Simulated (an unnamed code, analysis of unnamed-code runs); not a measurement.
# NaF (Fm-3m):H_F (0), local modes and isotope shifts

Aim: the vibrational modes that H_F brings to NaF (Fm-3m) at charge 0. Model: a cell of 64 host atoms with 1 F taken out and 1 H put in, relaxed beforehand.

Main program and level: unnamed code; plane-wave PAW DFT, PBEsol; finite-displacement force constants among the atoms nearest to a defect, the others at rest.

## 1. Set-up

The cell holds 64 atoms: 32 Na, 31 F and 1 H. Cell: a = 9.260 Å, b = 9.260 Å, c = 9.260 Å, α = 90.0°, β = 90.0°, γ = 90.0°. It derives from NaF (space group Fm-3m). Nearest the centre at fractional (0.250, 0.500, 0.500): H31 at 0.00 Å, Na57 at 2.33 Å, Na27 at 2.33 Å, Na12 at 2.34 Å, Na28 at 2.34 Å, Na25 at 2.34 Å, Na19 at 2.34 Å, F61 at 3.28 Å.

The cell's shortest repeat is 9.3 Å.

## 2. Vibrational modes, charge 0

Forces under small displacements give the force constants. A mode that lives on the defect needs only the atoms around it, at up to six displacements each.

The 7 atoms nearest to the defect's light atom are displaced in turn, the others stay at rest.

phon.q0/input.yaml reads:

```yaml
crystal:
  lattice:
    - [9.26, 0.0, 0.0]
    - [0.0, 9.26, 0.0]
    - [0.0, 0.0, 9.26]
  atoms:
    - { symbol: Na, position: [-0.0004120389, -0.0002153762, -0.00028069785] }
    - { symbol: Na, position: [-0.00033380907, 0.24985695911, 0.24974919079] }
    - { symbol: Na, position: [0.24975040184, -6.254596e-05, 0.24931814383] }
    - { symbol: Na, position: [0.24947853699, 0.24948762473, -0.00025656709] }
    - { symbol: F, position: [-0.00027928104, -2.903189e-05, 0.24977657144] }
    - { symbol: F, position: [-0.00043988114, 0.24987725065, -0.00025988445] }
    - { symbol: F, position: [0.24950238371, -5.027478e-05, -0.00031782054] }
    - { symbol: F, position: [0.24969102505, 0.24954880275, 0.24939920384] }
    - { symbol: Na, position: [-0.00077265234, -6.656056e-05, 0.49957618452] }
    - { symbol: Na, position: [-0.0004106473, 0.24997517595, 0.74958649247] }
    - { symbol: Na, position: [0.24954138794, 3.475872e-05, 0.7500626939] }
    - { symbol: Na, position: [0.24966639647, 0.24764067364, 0.49965135958] }
    - { symbol: F, position: [-0.00039402459, -9.446524e-05, 0.74957819537] }
    - { symbol: F, position: [-0.00077366129, 0.24948264004, 0.49966515208] }
    - { symbol: F, position: [0.24972782447, 5.541792e-05, 0.49975128852] }
    - { symbol: F, position: [0.2495532952, 0.24960381983, 0.75015084311] }
    - { symbol: Na, position: [-0.00076077177, 0.49993265812, -0.00032780592] }
    - { symbol: Na, position: [-0.0003060586, 0.74981325883, 0.24972813015] }
    - { symbol: Na, position: [0.2496539417, 0.49985725074, 0.2473041736] }
    - { symbol: Na, position: [0.24977971405, 0.75029374515, -0.00023158594] }
    - { symbol: F, position: [-0.0006463424, 0.49979537322, 0.24927935588] }
    - { symbol: F, position: [-0.00027843128, 0.74979928646, -0.0003912786] }
    - { symbol: F, position: [0.24958892355, 0.49978989094, -0.00034114643] }
    - { symbol: F, position: [0.2496764342, 0.75039940811, 0.24922330031] }
    - { symbol: Na, position: [-0.00259401495, 0.49998572419, 0.49970750851] }
    - { symbol: Na, position: [-0.00015976917, 0.74991340668, 0.74963984322] }
    - { symbol: Na, position: [0.24964619268, 0.49993555465, 0.75209752936] }
    - { symbol: Na, position: [0.24966623347, 0.75243987776, 0.49964665274] }
    - { symbol: F, position: [-0.00088040631, 0.49991017998, 0.75001654063] }
    - { symbol: F, position: [-0.00070035232, 0.75042463161, 0.4995947934] }
    - { symbol: H, position: [0.24982638862, 0.50038266679, 0.49981244837] }
    - { symbol: F, position: [0.24964134823, 0.75038226462, 0.75011485462] }
    - { symbol: Na, position: [0.49967141381, 0.00012425388, -0.00029582146] }
    - { symbol: Na, position: [0.49967944411, 0.25000574522, 0.24981772008] }
    - { symbol: Na, position: [0.74964156404, -0.0002121122, 0.2496020374] }
    - { symbol: Na, position: [0.74971552013, 0.2499004725, -0.00022880433] }
    - { symbol: F, position: [0.49951420283, -7.044777e-05, 0.24977429076] }
    - { symbol: F, position: [0.49959464053, 0.2497580477, -0.00033856251] }
    - { symbol: F, position: [0.74965485927, -0.0002383287, -0.00022966893] }
    - { symbol: F, position: [0.74950423482, 0.24988749398, 0.2496353674] }
    - { symbol: Na, position: [0.50003802514, -6.374801e-05, 0.49971443476] }
    - { symbol: Na, position: [0.4995462932, 0.25004965767, 0.74962822362] }
    - { symbol: Na, position: [0.74966617577, 4.51466e-06, 0.74974899382] }
    - { symbol: Na, position: [0.74964565921, 0.2495519583, 0.49959304821] }
    - { symbol: F, position: [0.49960035313, -0.00016418206, 0.74975512126] }
    - { symbol: F, position: [0.50012362645, 0.24964224459, 0.49986123663] }
    - { symbol: F, position: [0.74959641186, -1.97695e-06, 0.49963309278] }
    - { symbol: F, position: [0.74969368363, 0.24994188276, 0.74972250585] }
    - { symbol: Na, position: [0.50010181093, 0.49973578008, -0.00024450997] }
    - { symbol: Na, position: [0.49971329438, 0.749839612, 0.24968847279] }
    - { symbol: Na, position: [0.74977087417, 0.50000281885, 0.2494761224] }
    - { symbol: Na, position: [0.74957517562, 0.74979862768, -0.00044260909] }
    - { symbol: F, position: [0.50005290601, 0.49985682176, 0.24917767593] }
    - { symbol: F, position: [0.49959942671, 0.74990075101, -0.00018940978] }
    - { symbol: F, position: [0.74970043813, 0.4999916308, -0.00026770287] }
    - { symbol: F, position: [0.74976198479, 0.74984087992, 0.24976046334] }
    - { symbol: Na, position: [0.50206611442, 0.50013781744, 0.49970120081] }
    - { symbol: Na, position: [0.49948181428, 0.7499174042, 0.7497275321] }
    - { symbol: Na, position: [0.74970120841, 0.499894109, 0.7500301013] }
    - { symbol: Na, position: [0.74971468545, 0.75039814386, 0.49990648532] }
    - { symbol: F, position: [0.50020003259, 0.50002250972, 0.75027640677] }
    - { symbol: F, position: [0.50017989455, 0.75031178487, 0.4996669432] }
    - { symbol: F, position: [0.74972663674, 0.49984723662, 0.49950319268] }
    - { symbol: F, position: [0.74971320729, 0.74987559761, 0.74951029952] }
  host:
    repeats: [2, 2, 2]
    atoms:
      - { symbol: Na, position: [0.0, 0.0, 0.0] }
      - { symbol: Na, position: [0.0, 0.5, 0.5] }
      # ... 6 more atoms of the perfect host
basis:
  ecutwfc: 420
  xc_grid: 2
hamiltonian:
  xc: pbesol
kpoints:
  mp_grid: { grid: [1, 1, 1] }
scf:
  occupations: { method: fermi_dirac, width: 0.01 }
  max_iter: 80
output: {}
checkpoint:
  read: "../q0.relax_smeared.run"
  write: "../phon.q0.run"
  compress: false
  write_wavefunctions: false
  write_every: 100000
phonons:
  supercell: [1, 1, 1]
  displaced_sites: [11, 18, 24, 26, 27, 30, 56]
```

Run with:

```bash
dft run input.yaml --threads 8 --pin off --max-ram 14131MiB --backend cpu --events-out ev --progress --plain --runs-dir out
```

Numbers of over 12 decimals in the logs are rounded to 6 here.

The program printed:

```text
[... repeated set-up lines and file paths are left out, and long positions are rounded to six places ...]
Engine: dft, aarch64-unknown-linux-gnu
Pseudopotentials: kind: paw
Pseudopotential: Na, paw, valence charge 9, recommended cutoff 420 eV (normal), Na.paw
Pseudopotential: F, paw, valence charge 7, recommended cutoff 420 eV (normal), F.paw
Pseudopotential: H, paw, valence charge 1, recommended cutoff 420 eV (normal), H.paw
Functional definition: PBEsol
  exchange = pbesol_x
  correlation = pbesol_c
Crystal: 64 atoms, lattice volume = 794.023 Å³
Basis set: ecut = 420 eV, 15515 PW (Γ), exchange–correlation on 128×128×128 points (8 copies of the dense FFT grid, shifted against one another)
Bands: 317, of which v1, the nominal top of the filled ones, is band 253 counted from 1 (252 counted from 0)
Symmetry: 1 space group operations
k-points: 1
Non-local potential: Na, projectors of the file, l = 0: 3, l = 1: 2, l = 2: 1
Non-local potential: F, projectors of the file, l = 0: 2, l = 1: 2, l = 2: 1
Non-local potential: H, projectors of the file, l = 0: 2, l = 1: 1
PAW form: soft (Blöchl's): semilocal exchange-correlation on the pseudo side does not see the compensation charge
PAW frozen core: Na, regenerated for the run's functional, and the local potential with it (the file was generated under x = pbe(κ = 0.804, μ = 0.219515), c = pbe(β = 0.066725))
PAW frozen core: F, regenerated for the run's functional, and the local potential with it (the file was generated under x = pbe(κ = 0.804, μ = 0.219515), c = pbe(β = 0.066725))
PAW one-centre angular grid: Na, 110 points (default); XC on 64 Gauss nodes
PAW one-centre angular grid: F, 110 points (default); XC on 64 Gauss nodes
PAW one-centre angular grid: H, 110 points (default); XC on 64 Gauss nodes
Initial density: read from a saved state, or passed on in memory by an earlier SCF of this step, an earlier step, the calling program or the single point that the run made first
Initial wavefunctions: those read from a saved state, or passed on in memory by an earlier step or the calling program
Functional: x = pbesol(κ = 0.804, μ = 0.123457), c = pbesol(β = 0.046)
iter 1 solved again at ethr=2.55e-12 eV; its pass at ethr=3.10e-3 eV (dr2=1.29e-8 eV) is discarded
SCF iter   1: F=—  HF=-72138.419886 eV  |F-HF|=—  |Δ(HF+E_count)|=         —  Δρ=1.86e-6  dr2=1.21e-8  ethr=2.55e-12  ⟨swp⟩=2.0  Hψ=879  notcnv=0
preconditioner: auto → Resta (q_TF=auto, 2.531 Å⁻¹)  ε∞=2.4  [insulator: Δε(μ)=4.412 eV  Ē_g=23.093 eV  σ=0.010 eV  W_gap=1.00  n_scr=202 (ndim 8)  ℏωp=27.7 eV  f_vac=0.102  D(μ)=0.00/eV (n_scr^D=0)  ε∞_Penn≈2.4]
SCF iter   2: F=—  HF=-72138.419886 eV  |F-HF|=—  |Δ(HF+E_count)|=   3.58e-9  Δρ=4.69e-7  dr2=5.71e-10  ethr=2.40e-12  ⟨swp⟩=2.0  Hψ=569  notcnv=0
SCF iter   3: F=—  HF=-72138.419886 eV  |F-HF|=—  |Δ(HF+E_count)|=  6.11e-10  Δρ=2.08e-7  dr2=9.77e-11  ethr=1.00e-12  ⟨swp⟩=4.0  Hψ=916  notcnv=0
SCF iter   4: F=-72138.419886 eV  HF=-72138.419886 eV  |F-HF|=2.91e-11  |Δ(HF+E_count)|=  2.18e-10  Δρ=8.50e-8  dr2=1.61e-11  ethr=1.00e-12  ⟨swp⟩=3.0  Hψ=827  notcnv=0
SCF 1 converged in 4 iterations: F = -72138.419886 eV  dr2 = 1.61e-11
[...]
SCF 2 converged in 10 iterations: F = -72138.419877 eV  dr2 = 3.01e-13
[...]
SCF 3 converged in 12 iterations: F = -72138.419872 eV  dr2 = 6.77e-13
[...]
SCF 4 converged in 10 iterations: F = -72138.419882 eV  dr2 = 3.29e-13
[...]
SCF 5 converged in 12 iterations: F = -72138.419867 eV  dr2 = 1.10e-12
[...]
SCF 6 converged in 10 iterations: F = -72138.419873 eV  dr2 = 2.71e-13
[...]
SCF 7 converged in 12 iterations: F = -72138.419877 eV  dr2 = 1.07e-12
[...]
SCF 8 converged in 10 iterations: F = -72138.419875 eV  dr2 = 2.68e-13
[...]
SCF 9 converged in 12 iterations: F = -72138.419873 eV  dr2 = 5.93e-13
[...]
SCF 10 converged in 10 iterations: F = -72138.419877 eV  dr2 = 2.59e-13
[...]
SCF 11 converged in 12 iterations: F = -72138.419871 eV  dr2 = 7.01e-13
[...]
SCF 12 converged in 10 iterations: F = -72138.419877 eV  dr2 = 3.76e-13
[...]
SCF 13 converged in 12 iterations: F = -72138.419872 eV  dr2 = 1.02e-12
[...]
SCF 14 converged in 10 iterations: F = -72138.419875 eV  dr2 = 3.01e-13
[...]
SCF 39 converged in 12 iterations: F = -72138.419881 eV  dr2 = 5.23e-13
[...]
SCF 40 converged in 10 iterations: F = -72138.419872 eV  dr2 = 2.82e-13
[...]
SCF 41 converged in 12 iterations: F = -72138.419876 eV  dr2 = 1.21e-12
[...]
SCF 42 converged in 10 iterations: F = -72138.419871 eV  dr2 = 2.80e-13
[...]
SCF 43 converged in 12 iterations: F = -72138.419877 eV  dr2 = 5.70e-13
SCF converged after 4 iterations
Free energy (F): -72138.419886 eV
Harris-Foulkes:  -72138.419886 eV  (|F-HF|=2.91e-11)
Internal energy: -72138.419886 eV  (E = F + TS)
E sigma→0 (E₀):  -72138.419886 eV
Fermi energy:    5.060600 eV
--- Per-component energies (eV) ---
  E_band       = -7445.479555
  E_kinetic    = 10317.373246
  E_local      = -54051.733936  (includes V_loc(G=0)·N_el)
  E_nonlocal   = 6002.306817
  E_hartree    = 19177.585986
  E_xc         = -3708.475111
  E_vxc        = -4787.734748  (∫ρ·V_xc dr)
  E_paw        = -14111.409646  (= ΣΔE_a)
  E_vpaw       = -3280.923009  (= ΣTr[D̂ρ^β])
  E_aug_tail   = 0.060082  (compensation charges beyond the density's cutoff)
  E_ewald      = -35767.193246
  E_core_change = 3.065922  (= ΣΔE_core)
  E_smearing   = -0.000000  (= −TS)
  E_closure    = 0.000000  (closes the sum)
  Σ components = -72138.419886   (vs F -72138.419886, Δ=0.00e0)
--- Forces (eV/Å), atoms counted from 1 ---
  atom   1  Na    -0.00142128     0.00143078    -0.00090143
  atom   2  Na     0.00047809     0.00297241     0.00056527
  [... 9 atoms left out ...]
  atom  12  Na     0.00020591    -0.00012783     0.00258837
  [... 6 atoms left out ...]
  atom  19  Na     0.00109459     0.00307719    -0.00074320
  [... 5 atoms left out ...]
  atom  25  Na    -0.00254051    -0.00080120    -0.00121889
  [... 1 atom left out ...]
  atom  27  Na     0.00041910     0.00120227     0.00098341
  atom  28  Na     0.00164483     0.00058887     0.00026512
  [... 2 atoms left out ...]
  atom  31  H     -0.00238216    -0.00762584    -0.00168305
  [... 14 atoms left out ...]
  atom  46  F     -0.00313736    -0.00009759    -0.00337907
  [... 10 atoms left out ...]
  atom  57  Na     0.00151071    -0.00379617     0.00051102
  [... 3 atoms left out ...]
  atom  61  F     -0.00385148    -0.00194642    -0.00433311
  atom  62  F     -0.00281375     0.00210542     0.00089129
  [... 2 atoms left out ...]
  max |Σ_I F_I| component: 4.14e-4 eV/Å
--- Band table (eV) ---
  k-point 0: bands = ["-45.8754", "-45.8711", "-45.8707", "-45.8702", [... 309 left out ...] "15.6778", "15.6780", "15.6862", "15.6939"]
--- Phonons: 42 displaced members + reference (amplitude 0.0025 Å, Σ member SCF iterations 462) ---
  symmetry images taken by strict's conditions (phonons.symmetry_images: auto; settled by no image being taken that strict refuses)
  force constants formed among 7 of 64 sites (Na 11, Na 18, Na 24, Na 26, Na 27, H 30, Na 56); the other 57 at rest. The modes move the named sites alone.
  the frequencies, the zero-point energy and the sums are of the block with the acoustic sum rule laid on its rows. Row sums over every site: 3.2e-3 eV/Å² at the most
  transpose residual: 7.7e-6 eV/Å²
  largest component of a force at the reference: 7.6e-3 eV/Å on a named site, 7.1e-3 eV/Å on a site at rest
  frequencies among the named sites at Γ of the cell (cm⁻¹): 181.08 181.21 181.25 185.71 185.83 185.91 196.57 196.66 203.54 203.58 203.70 226.79 226.84 226.93 231.38 231.46 231.51 251.18 799.22 799.36 799.92
  unstable modes among the named sites: 0
  frequencies as built, with no sum rule (cm⁻¹): 180.98 181.11 181.16 185.61 185.74 185.82 196.48 196.56 203.46 203.50 203.62 226.72 226.76 226.85 231.31 231.39 231.43 251.11 799.22 799.34 799.93
  zero-point energy: 0.379989 eV/cell   skipped modes (ω ≤ 0): 0
  not written: the harmonic force-constant file, the file of eigenvectors (these modes' are written with the force constants), the density of states and the dispersion, which are of every site
```

Elapsed: 2.1 min, on 8 threads of Arm Neoverse V2, shared host; peak memory 1.1 GiB; 15 min of CPU time.

Frequencies (cm⁻¹): 181, 181, 181, 186, 186, 186, 197, 197, 204, 204, 204, 227, 227, 227, 231, 231, 232, 251, 799, 799, 800.

The highest modes, neighbours within 0.3 cm⁻¹ together, with the atoms that hold the largest share of the mass-weighted motion:

| mode (cm⁻¹) | modes | mostly on | share |
| --- | --- | --- | --- |
| 800 | 1 | H31 | 0.99 |
| 799 | 2 | H31 | 0.99 |
| 251 | 1 | 6 Na atoms | 1.00 |
| 231 | 3 | 6 Na atoms | 1.00 |
| 227 | 3 | 6 Na atoms | 1.00 |

Displacements in the mode at 800 cm⁻¹, the longest set to 1:

| atom | x | y | z |
| --- | --- | --- | --- |
| H31 | 1.00 | 0.04 | -0.03 |

The same force constants with one atom's mass changed (harmonic; one of equivalent atoms and modes; a selection: the three modes with most weight on each atom were tried, and rows pass where the shift fits the atom's share). 0.113 u is the muon, whose zero-point motion makes the harmonic value poor.

| atom | mass (u) | new mass (u) | mode (cm⁻¹) | with the new mass (cm⁻¹) | old over new |
| --- | --- | --- | --- | --- | --- |
| H31 | 1.008 | 0.113 | 800 | 2380 | 0.336 |
| H31 | 1.008 | 0.113 | 799 | 2378 | 0.336 |
| H31 | 1.008 | 2.014 | 800 | 567 | 1.410 |
| H31 | 1.008 | 2.014 | 799 | 567 | 1.410 |
| H31 | 1.008 | 3.016 | 800 | 465 | 1.720 |
| H31 | 1.008 | 3.016 | 799 | 465 | 1.720 |

## 3. What came out

```
atoms displaced      : 7
highest modes        : 800, 799 (2 modes), 251, 231 (3 modes) cm⁻¹
highest mode lies on : H31, share 0.99
```

What this shows: The highest mode among the displaced atoms lies at 800 cm⁻¹, with a share of 0.99 on H31. More than 3 % above the host's highest zone-centre mode (400 cm⁻¹, from a linear-response run of the host's unit cell, which may be at another functional or a lower cutoff, so it is good to some per cent) lie 800 cm⁻¹ (H31), 799 cm⁻¹ (2 modes, H31). A mode above the host's spectrum can't spread into the crystal, and holding atoms can only lower the highest mode, so that one is local unless the host has higher modes off the zone centre. In the relaxed cell the nearest neighbours of H31 are Na28 at 2.33 Å, Na57 at 2.34 Å and Na27 at 2.34 Å. Whether the electrons beyond those of H⁺ bind to the hydrogen or fill the cell's lowest conduction state wasn't tested here; in the second case these are the modes of H⁺ beside free electrons. Deuterium moves the 800 cm⁻¹ mode to 567 cm⁻¹, a ratio of 1.410 against √2 = 1.414 for a hydrogen on a fixed wall. Limits: harmonic modes at zero temperature, the far atoms held, one cell of 64 atoms sampled at the zone centre, and PBEsol's own bond lengths, which move frequencies by a few per cent.

[Logs are printed without paths, hosts, clocks, repeated set-up lines and the standing remarks that a program may print on its own settings, such as how far it seeks lower states.]

[Hosts, paths, dates, database ids (printed as entryN), source tags and the programs' standing remarks are cut or masked in the printed files.]

[For some hosts the program warned that the k-mesh of the response run may be too coarse for force constants and the static dielectric constant; such warnings are not shown here.]
